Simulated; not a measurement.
# Simulated STM of Mo(100)-p(2x2)-Pb, hollow site, part 2 of 4

Aim: Tersoff-Hamann images and vacuum spectra of Mo(100)-p(2x2)-Pb, hollow site.

Plane-wave DFT, PBE, built-in PAW (the session's first sound run).

So far, work function, upper face (eV): step 2 (relaxing the slab) 4.31.

### 3. Images and spectra

This step: plane-wave DFT, PBE, built-in PAW; Tersoff-Hamann images.

In the Tersoff-Hamann model the current follows the density of the states between the Fermi level and the bias, at the tip's place. That density is a faint tail, so the mesh is dense, empty bands are added and converged tightly, and narrow windows give the spectrum.

Contents of input.yaml:

```yaml
crystal:
  lattice:
    - [6.3, 0.0, 0.0]
    - [0.0, 6.3, 0.0]
    - [0.0, 0.0, 25.3973197181]
  atoms:
    - { symbol: Mo, position: [0.0, 0.0, 0.3346809858] }
    - { symbol: Mo, position: [0.0, 0.5, 0.3346809858] }
    - { symbol: Mo, position: [0.5, 0.0, 0.3346809858] }
    - { symbol: Mo, position: [0.5, 0.5, 0.3346809858] }
    - { symbol: Mo, position: [0.25, 0.25, 0.3966954038] }
    - { symbol: Mo, position: [0.25, 0.75, 0.3966954038] }
    - { symbol: Mo, position: [0.75, 0.25, 0.3966954038] }
    - { symbol: Mo, position: [0.75, 0.75, 0.3966954038] }
    - { symbol: Mo, position: [0.001238068, 0.001238068, 0.4585310622] }
    - { symbol: Mo, position: [0.001238068, 0.498761932, 0.4585310622] }
    - { symbol: Mo, position: [0.498761932, 0.001238068, 0.4585310622] }
    - { symbol: Mo, position: [0.498761932, 0.498761932, 0.4585310622] }
    - { symbol: Mo, position: [0.25, 0.25, 0.5234056433] }
    - { symbol: Mo, position: [0.25, 0.75, 0.5216632882] }
    - { symbol: Mo, position: [0.75, 0.25, 0.5216632882] }
    - { symbol: Mo, position: [0.75, 0.75, 0.5174409813] }
    - { symbol: Mo, position: [-0.0216509881, -0.0216509881, 0.58000169] }
    - { symbol: Mo, position: [-0.0216509881, 0.5216509881, 0.58000169] }
    - { symbol: Mo, position: [0.5216509881, -0.0216509881, 0.58000169] }
    - { symbol: Mo, position: [0.5216509881, 0.5216509881, 0.58000169] }
    - { symbol: Pb, position: [0.25, 0.25, 0.6459223138] }
kpoints:
  mp_grid: { grid: [10, 10, 1] }
hamiltonian:
  xc: pbe
scf:
  occupations: { method: fermi_dirac, width: 0.05 }
  convergence: { dr2_threshold: 1.0e-09 }
  n_extra_bands: 39
efield:
  axis: 3
  dipole_correction: true
  ramp_position: 0.97
  ramp_width: 0.06
output:
  band_densities:
    - { e_range: [-0.2, 0] }
    - { e_range: [-0.7, 0] }
    - { e_range: [-1.5, 0] }
    - { e_range: [0, 0.2] }
    - { e_range: [0, 0.7] }
    - { e_range: [0, 1.5] }
    - { e_range: [-2.0, -1.8] }
    - { e_range: [-1.8, -1.6] }
    - { e_range: [-1.6, -1.4] }
    - { e_range: [-1.4, -1.2] }
    - { e_range: [-1.2, -1.0] }
    - { e_range: [-1.0, -0.8] }
    - { e_range: [-0.8, -0.6] }
    - { e_range: [-0.6, -0.4] }
    - { e_range: [-0.4, -0.2] }
    - { e_range: [0.2, 0.4] }
    - { e_range: [0.4, 0.6] }
    - { e_range: [0.6, 0.8] }
    - { e_range: [0.8, 1.0] }
    - { e_range: [1.0, 1.2] }
    - { e_range: [1.2, 1.4] }
    - { e_range: [1.4, 1.6] }
    - { e_range: [1.6, 1.8] }
    - { e_range: [1.8, 2.0] }
  band_residual_tolerance: 0.0001
  dos: { projected: true, e_range: [-5, 4] }
  write_potential: true
  write_density: true
  volumetric_format: npy
```

Launch:

```
dft run input.yaml --threads 4 --pin off --max-ram 12288MiB --backend cpu --events-out ev --progress --plain --runs-dir out
```

Numbers of over 12 decimals in the logs are rounded to 6 here.

The log of the run:

```text
[...]
Crystal: 21 atoms, lattice volume = 1008.020 Å³
Basis set: ecut = 420 eV, 19737 PW (Γ)
Bands: 186, of which v1, the nominal top of the filled ones, is band 147 counted from 1 (146 counted from 0)
Symmetry: 8 space group operations
[...]
k-points: 21 of 100
[...]
SCF iter   1: F=—  HF=-111011.806338 eV  |F-HF|=—  |Δ(HF+E_count)|=         —  Δρ=8.29e-3  dr2=4.79e0  ethr=1.77e-3  p=-0.027 e·Å  D=-4.94e-3 V/Å  ΔV_dip=0.13 eV  dr2_dipole=6.79e-1  V_vac-E_F(+/−)=4.11/3.99 eV  ⟨swp⟩=9.3  Hψ=19667  notcnv=0  defer=48
[...]
SCF iter  13: F=-111011.641567 eV  HF=-111011.641567 eV  |F-HF|=3.06e-10  |Δ(HF+E_count)|=   2.17e-9  Δρ=1.32e-7  dr2=3.70e-10  ethr=1.00e-12  p=-0.077 e·Å  D=-1.38e-2 V/Å  ΔV_dip=0.35 eV  dr2_dipole=2.19e-12  V_vac-E_F(+/−)=4.31/3.96 eV  ⟨swp⟩=17.5  Hψ=14435  notcnv=0
SCF 1 converged in 13 iterations: F = -111011.641567 eV  dr2 = 3.70e-10
[...]
NSCF: frozen V_eff on 21 k-points
efield: sawtooth ramp at fractional position 0.9700 (kept from the solve that this one continues, or follows in the run), width 0.0600; the density the first Hamiltonian is built on has a dipole p = -0.077 e·Å; the dipole correction subtracts the counter field D = -1.38e-2 V/Å, which shifts the + side's vacuum level by +0.35 eV against the − side's; the planar-averaged density in the ramp window peaks in size at 3.5e-7 e/Å³
[...]
SCF converged after 13 iterations
Free energy (F): -111011.641567 eV
[...]
Internal energy: -111011.465707 eV  (E = F + TS)
E sigma→0 (E₀):  -111011.553637 eV
Entropy (-TS):   -0.175861 eV (-8.374 meV/atom)
Fermi energy:    4.153711 eV
Dipole field:    D = -0.013817 V/Å  (p = -0.076968 e·Å, saw-weighted, corrected)
Work function:   Φ+ = 4.3143 eV   Φ− = 3.9634 eV
[...]
--- Band table (eV; the first three rows and the last of 21) ---
  k-point 0: bands = [... 143 lower, 4.0115, 4.0870, 4.1056, 4.1086, 4.1086, 4.3327, 4.6023, 4.6023, ... 35 higher]
  k-point 1: bands = [... 143 lower, 3.9881, 4.0169, 4.0701, 4.2557, 4.2980, 4.4077, 4.4330, 4.5790, ... 35 higher]
  k-point 2: bands = [... 143 lower, 4.0306, 4.0502, 4.1443, 4.1933, 4.2326, 4.3759, 4.4905, 4.5317, ... 35 higher]
  k-point 20: bands = [... 143 lower, 3.8479, 3.8674, 3.8706, 3.8706, 3.8706, 4.0009, 4.0597, 4.0597, ... 35 higher]
--- Band densities, each state counted as filled ---
  window                                       electrons  max residual (eV)  cut levels
  e_range: [-0.2, 0]                            4.760000             3.5e-6           0
  e_range: [-0.7, 0]                           15.340000             3.5e-6           0
  e_range: [-1.5, 0]                           35.500000             3.5e-6           0
  e_range: [0, 0.2]                             4.360000             1.6e-5           0
  e_range: [0, 0.7]                            14.720000             1.9e-5           0
  e_range: [0, 1.5]                            40.800000             3.4e-5           0
  e_range: [-2, -1.8]                           5.660000             7.9e-7           0
  e_range: [-1.8, -1.6]                         4.700000             7.6e-7           0
  e_range: [-1.6, -1.4]                         5.220000             9.3e-7           0
  e_range: [-1.4, -1.2]                         5.780000             1.0e-6           0
  e_range: [-1.2, -1]                           4.700000             8.9e-7           0
  e_range: [-1, -0.8]                           4.740000             8.8e-7           0
  e_range: [-0.8, -0.6]                         4.960000             2.1e-6           0
  e_range: [-0.6, -0.4]                         4.240000             2.1e-6           0
  e_range: [-0.4, -0.2]                         3.820000             2.0e-6           0
  e_range: [0.2, 0.4]                           4.080000             1.6e-5           0
  e_range: [0.4, 0.6]                           4.640000             1.9e-5           0
  e_range: [0.6, 0.8]                           3.840000             1.9e-5           0
  e_range: [0.8, 1]                             5.820000             3.4e-5           0
  e_range: [1, 1.2]                             6.140000             3.2e-5           0
  e_range: [1.2, 1.4]                           7.000000             3.2e-5           0
  e_range: [1.4, 1.6]                           8.440000             3.4e-5           0
  e_range: [1.6, 1.8]                           5.580000             2.7e-6           0
  e_range: [1.8, 2]                             6.060000             2.8e-6           0
```

Run time: 9.2 min. Hardware: 4 threads of Arm Neoverse V1, shared host; peak memory 6.3 GiB; 36 min of CPU time.

This step gave:

```yaml
energy_at_zero_smearing: -111011.5536 eV
work_function_upper_face: 4.314 eV
work_function_lower_face: 3.963 eV
dipole_along_the_normal: -0.07697 e·Å
decay_constant_at_minus_0p2_v: 1.157 Å⁻¹
decay_constant_at_minus_0p7_v: 1.175 Å⁻¹
decay_constant_at_minus_1p5_v: 1.220 Å⁻¹
decay_constant_at_plus_0p2_v: 1.119 Å⁻¹
decay_constant_at_plus_0p7_v: 1.096 Å⁻¹
decay_constant_at_plus_1p5_v: 1.034 Å⁻¹
step_between_the_vacuum_levels: 0.3509 eV
```

Tip height over the top atom over a1 and a2. Constant current at the density 5.109e-07 e/Å^3, sample bias +0.2 V.

Ten even steps from '0' (4.34 Å) to '9' (4.78 Å):
```
23344554443221110001112
22233333322211111111111
11122222211111111111111
11111111111111111111111
00000000000011111111110
00000000000001111111110
00000000000001111111110
11000000001111111111111
11111111111111111111111
22223333222211111111111
23344444433221110011112
34455665544322110001122
44567777665432110001123
45678888766432100001124
56788998876542100001234
56789999887543100001234
57899999987643100001235
57899999987643100001235
56789999887543100001234
56788998876542100001234
45677887765432100001123
34566776654432110001123
33455555544322110001122
```
Columns: a1 from 0 to 0.978; rows upwards: a2 from 0 to 0.978.

Tip height over the top atom over a1 and a2. Constant current at the density 3.274e-06 e/Å^3, sample bias +0.7 V.

Values in Å, 12 rows by 16 columns, each cell a mean:
```
4.43 4.48 4.53 4.55 4.56 4.54 4.51 4.46 4.40 4.34 4.30 4.27 4.27 4.29 4.34 4.39
4.33 4.35 4.37 4.38 4.38 4.38 4.36 4.34 4.32 4.30 4.28 4.27 4.27 4.28 4.29 4.31
4.27 4.27 4.26 4.26 4.26 4.26 4.26 4.27 4.27 4.27 4.27 4.27 4.27 4.27 4.27 4.27
4.28 4.27 4.27 4.27 4.27 4.27 4.27 4.28 4.28 4.27 4.27 4.27 4.27 4.27 4.27 4.27
4.35 4.37 4.39 4.40 4.41 4.40 4.38 4.36 4.33 4.30 4.28 4.27 4.27 4.28 4.30 4.32
4.45 4.50 4.55 4.57 4.58 4.56 4.53 4.47 4.42 4.35 4.30 4.27 4.27 4.29 4.34 4.40
4.55 4.62 4.68 4.72 4.72 4.70 4.66 4.59 4.51 4.40 4.32 4.27 4.26 4.31 4.39 4.48
4.62 4.71 4.78 4.81 4.82 4.80 4.75 4.67 4.57 4.44 4.34 4.26 4.25 4.32 4.43 4.54
4.66 4.75 4.82 4.86 4.87 4.84 4.79 4.70 4.60 4.47 4.35 4.26 4.25 4.32 4.45 4.57
4.65 4.74 4.81 4.85 4.86 4.83 4.78 4.70 4.60 4.46 4.34 4.26 4.25 4.32 4.45 4.56
4.60 4.68 4.75 4.78 4.79 4.77 4.72 4.64 4.55 4.43 4.33 4.26 4.26 4.31 4.42 4.52
4.51 4.58 4.64 4.67 4.68 4.66 4.62 4.55 4.47 4.38 4.31 4.27 4.27 4.30 4.37 4.45
```
Columns: a1 from 0 to 0.978; rows upwards: a2 from 0 to 0.978.

Tip height over the top atom over a1 and a2. Constant current at the density 1.986e-05 e/Å^3, sample bias -0.2 V.

Ten even steps from '0' (2.47 Å) to '9' (3.55 Å):
```
34455555544322111011122
22334444433221111111112
12222332222111111111111
11111111111111111111111
00000000000011111111111
00000000000001111111110
00000000000011111111111
11111111111111111111111
11222222221111111111111
22333444332211111111112
33445555543321111011122
34566666655432110001123
45677777765532110001234
56788888876543210001234
67889999887653210001245
67899999987654210001245
67899999987654210001345
67899999987654210001345
67899999987653210001245
57789999887643210001235
56778888876543210001234
45677777765432110001224
34556666654332110001123
```
Columns: a1 from 0 to 0.978; rows upwards: a2 from 0 to 0.978.

Tip height over the top atom over a1 and a2. Constant current at the density 6.265e-07 e/Å^3, sample bias -0.2 V.

Ten even steps from '0' (4.18 Å) to '9' (4.89 Å):
```
34455665554322100000123
23344444433221000000112
12233333322110000000011
11112222211100000000000
00011111110000000000000
00000000000000000000000
00011111100000000000000
01111221111000000000000
11223333222110000000001
22334444433211000000012
33455555544321100000122
44566666655432100001123
45677777766543210001234
56788888876543210011235
67889999887654211012345
67899999987654311012345
67899999987654321012346
67899999987654321012346
67899999987654311012345
67789999887653211011345
56778888876543210001234
45677777765432110001234
34566666654432100001123
```
Columns: a1 from 0 to 0.978; rows upwards: a2 from 0 to 0.978.

Density over a1 and a2. Constant height 4.5 Å over the top atom, sample bias -0.7 V.

Values in units of 1e-6 e/Å³, 12 rows by 16 columns, each cell a mean:
```
1.7 1.9 2.2 2.4 2.4 2.3 2.1 1.8 1.5 1.3 1.1 1.0 1.0 1.1 1.3 1.5
1.3 1.4 1.6 1.6 1.6 1.6 1.5 1.4 1.2 1.1 1.0 1.0 1.0 1.0 1.1 1.2
1.1 1.2 1.2 1.3 1.3 1.3 1.2 1.1 1.1 1.0 1.0 0.9 0.9 1.0 1.0 1.1
1.1 1.2 1.3 1.3 1.3 1.3 1.2 1.2 1.1 1.0 1.0 0.9 0.9 1.0 1.0 1.1
1.3 1.5 1.6 1.7 1.7 1.7 1.6 1.4 1.3 1.1 1.0 1.0 1.0 1.0 1.1 1.2
1.8 2.0 2.3 2.5 2.5 2.4 2.2 1.9 1.6 1.3 1.2 1.1 1.0 1.1 1.3 1.5
2.3 2.7 3.2 3.5 3.6 3.4 3.0 2.5 2.0 1.6 1.3 1.2 1.1 1.3 1.5 1.9
2.8 3.4 4.1 4.5 4.6 4.3 3.8 3.1 2.4 1.8 1.4 1.2 1.2 1.4 1.8 2.3
3.0 3.8 4.6 5.0 5.1 4.8 4.3 3.4 2.7 2.0 1.5 1.3 1.3 1.5 1.9 2.5
3.0 3.7 4.5 4.9 5.0 4.7 4.1 3.3 2.6 1.9 1.5 1.3 1.2 1.4 1.9 2.4
2.6 3.2 3.8 4.2 4.2 4.0 3.5 2.9 2.3 1.7 1.4 1.2 1.2 1.3 1.7 2.1
2.1 2.5 2.9 3.1 3.2 3.0 2.7 2.3 1.9 1.5 1.2 1.1 1.1 1.2 1.5 1.8
```
Columns: a1 from 0 to 0.978; rows upwards: a2 from 0 to 0.978.

Table of local density of states 4 A over the top atom by energy, zero at the Fermi level; values in e/(Å³ eV):

| energy (eV) | mean over the cell | over Pb (atom 21) | over Mo (atom 17) |
| --- | --- | --- | --- |
| -1.90 | 4.7e-6 | 1.9e-5 | 3.8e-6 |
| -1.70 | 3.6e-6 | 1.4e-5 | 2.9e-6 |
| -1.50 | 7.4e-6 | 2.6e-5 | 6.3e-6 |
| -1.30 | 9.4e-6 | 3.4e-5 | 8.0e-6 |
| -1.10 | 9.0e-6 | 2.5e-5 | 8.3e-6 |
| -0.90 | 1.1e-5 | 3.2e-5 | 1.0e-5 |
| -0.70 | 5.6e-6 | 1.5e-5 | 5.1e-6 |
| -0.50 | 9.3e-6 | 3.2e-5 | 8.1e-6 |
| -0.30 | 1.0e-5 | 2.5e-5 | 9.4e-6 |
| -0.10 | 1.0e-5 | 3.1e-5 | 8.7e-6 |
| 0.10 | 7.9e-6 | 1.8e-5 | 7.3e-6 |
| 0.30 | 1.2e-5 | 3.3e-5 | 1.2e-5 |
| 0.50 | 1.9e-5 | 5.2e-5 | 1.7e-5 |
| 0.70 | 1.7e-5 | 5.2e-5 | 1.5e-5 |
| 0.90 | 2.8e-5 | 7.8e-5 | 2.6e-5 |
| 1.10 | 2.4e-5 | 6.5e-5 | 2.3e-5 |
| 1.30 | 2.3e-5 | 8.0e-5 | 2.0e-5 |
| 1.50 | 4.8e-5 | 1.8e-4 | 3.9e-5 |
| 1.70 | 3.7e-5 | 1.4e-4 | 3.2e-5 |
| 1.90 | 6.6e-5 | 2.8e-4 | 5.2e-5 |

States from -1.5 to 0 eV. The planar mean of the window's density by height over the top atom:

| height over the top atom (Å) | planar mean of the window's density (e/Å³) |
| --- | --- |
| 1.50 | 0.00478 |
| 1.75 | 0.00280 |
| 2.00 | 0.00160 |
| 2.25 | 9.0e-4 |
| 2.50 | 5.0e-4 |
| 2.75 | 2.8e-4 |
| 3.00 | 1.5e-4 |
| 3.25 | 8.4e-5 |
| 3.50 | 4.6e-5 |
| 3.75 | 2.5e-5 |
| 4.00 | 1.4e-5 |
| 4.25 | 7.3e-6 |
| 4.50 | 4.0e-6 |
| 4.75 | 2.2e-6 |
| 5.00 | 1.2e-6 |
| 5.25 | 6.3e-7 |
| 5.50 | 3.4e-7 |
| 5.75 | 1.9e-7 |
| 6.00 | 1.0e-7 |
| 6.25 | 5.6e-8 |
| 6.50 | 3.1e-8 |
| 6.75 | 1.7e-8 |
| 7.00 | 9.6e-9 |

Projected DOS per atom over height of the atomic layer and energy from the Fermi level. Layers: Mo4 Mo4 Mo4 Mo4 Mo4 Pb from below.

Ten even steps from '0' (0.05 states/eV) to '9' (2.38 states/eV), each cell a mean:
```
368642
666661
976771
756452
624251
523253
922141
811153
831353
622385
534376
545353
654462
554451
564640
475751
476641
466641
145430
146510
156510
023300
```
Columns: height of the atomic layer (Å) from 8.5 to 16.4 (not evenly spaced); rows upwards: energy from the Fermi level (eV) from -4.97 to 2.1.

Band density in the ca plane at fractional y = 0.250, with atoms of Mo and Pb within 0.2 Å of it.

Ten steps, logarithmic in the rise over the least value, from '0' (0.00 × 1e-2 Å⁻³) to '9' (4.20 × 1e-2 Å⁻³), each cell a mean:
```
67766555555555555545555443321100000000000000
66666667765555677665555433211000000000000000
55666788876555788865554432210000000000000000
55556788986555788865554432110000000000000000
55556788986555788865554432110000000000000000
55666788876555788865554432210000000000000000
66666667765555677655555433211000000000000000
67766555555555555545555443321100000000000000
77765444455554444444555544432110000000000000
67765445555554455555555545543210000000000000
66665566655555678766555334554321000000000000
55555577764557898887654355455421000000000000
55555577874457999997653466555421000000000000
55555577764557898887654355455421000000000000
66665566655555678766555434554321000000000000
67765445555554455555555545543210000000000000
77765444455554444444555544432110000000000000
```
Columns run along c (16.0 Å, from fractional 0.30 to 0.93 of the cell), rows up along a (6.3 Å). Atoms in or near the plane, at fractional coordinates: Mo at (0.40, 0.25), Mo at (0.40, 0.75), Mo at (0.52, 0.25), Mo at (0.52, 0.75), Pb at (0.65, 0.25).

Band density in the ca plane at fractional y = 0.250, with atoms of Mo and Pb within 0.2 Å of it.

Values in units of 1e-2 Å⁻³, 9 rows by 16 columns, each cell a mean:
```
3.3 2.6 1.6 1.7 1.4 2.2 1.8 1.6 1.3 0.6 0.2 0.0 0.0 0.0 0.0 0.0
1.5 2.3 6.6 4.8 1.5 6.5 6.0 1.6 0.8 0.3 0.1 0.0 0.0 0.0 0.0 0.0
1.3 2.1 7.2 5.2 1.4 6.5 6.1 1.6 0.7 0.3 0.1 0.0 0.0 0.0 0.0 0.0
2.9 2.6 2.5 2.2 1.5 3.1 2.6 1.6 1.2 0.5 0.1 0.0 0.0 0.0 0.0 0.0
4.1 2.6 0.8 1.2 1.3 1.1 1.1 1.5 1.9 1.3 0.4 0.1 0.0 0.0 0.0 0.0
2.2 2.5 3.3 2.9 1.6 4.7 4.5 2.0 1.5 1.8 1.0 0.1 0.0 0.0 0.0 0.0
1.2 1.9 6.8 5.1 1.7 9.5 8.3 2.0 1.6 2.4 1.4 0.2 0.0 0.0 0.0 0.0
1.9 2.4 4.5 3.7 1.7 6.4 5.8 2.1 1.3 1.8 1.2 0.1 0.0 0.0 0.0 0.0
3.9 2.6 0.9 1.3 1.4 1.3 1.4 1.6 2.0 1.6 0.5 0.1 0.0 0.0 0.0 0.0
```
Columns run along c (16.0 Å, from fractional 0.30 to 0.93 of the cell), rows up along a (6.3 Å). Atoms in or near the plane, at fractional coordinates: Mo at (0.40, 0.25), Mo at (0.40, 0.75), Mo at (0.52, 0.25), Mo at (0.52, 0.75), Pb at (0.65, 0.25).

Band density in the ca plane at fractional y = 0.250, with atoms of Mo and Pb within 0.2 Å of it.

Ten steps, logarithmic in the rise over the least value, from '0' (0.00 Å⁻³) to '9' (0.29 Å⁻³), each cell a mean:
```
66666554555556655555556555432110000000000000
56666666666556776666555544321100000000000000
55666788886556898976655443211000000000000000
45566799986556899976654432211000000000000000
45566799986556899976654432211000000000000000
55666788886556898976655443211000000000000000
56666666666556776666555544321100000000000000
66666554555556655555556555432110000000000000
66766544555555555555566666543210000000000000
56666654566666665666666666654321000000000000
55666777776666787876666555665421000000000000
45566799986556899987664477566431000000000000
45566799985556899986664587566431000000000000
45566799986556899987665477566431000000000000
55666777776666787876666555665421000000000000
56666554566666665666666666654321000000000000
66766544555555555555566666543210000000000000
```
Columns run along c (16.0 Å, from fractional 0.30 to 0.93 of the cell), rows up along a (6.3 Å). Atoms in or near the plane, at fractional coordinates: Mo at (0.40, 0.25), Mo at (0.40, 0.75), Mo at (0.52, 0.25), Mo at (0.52, 0.75), Pb at (0.65, 0.25).

By hand: a state at energy E under a flat barrier decays with κ = 0.512 √(barrier in eV) Å⁻¹. For the window at +0.2 V the mean barrier is 4.31 − (+0.10) = 4.21 eV, so κ = 1.05 Å⁻¹ for states at the zone centre; the fit gives 1.12 Å⁻¹. It is larger, as for states with momentum along the surface, which decay faster.

Over the biases and setpoints the corrugation runs from 0.45 to 1.2 Å.

(Continued in part 3 of 4.)

[Logs are printed without paths, hosts, clocks, repeated set-up lines and the standing remarks that a program may print on its own settings, such as how far it seeks lower states.]

[Hosts, paths, dates, database ids (printed as entryN), source tags and the programs' standing remarks are cut or masked in the printed files.]
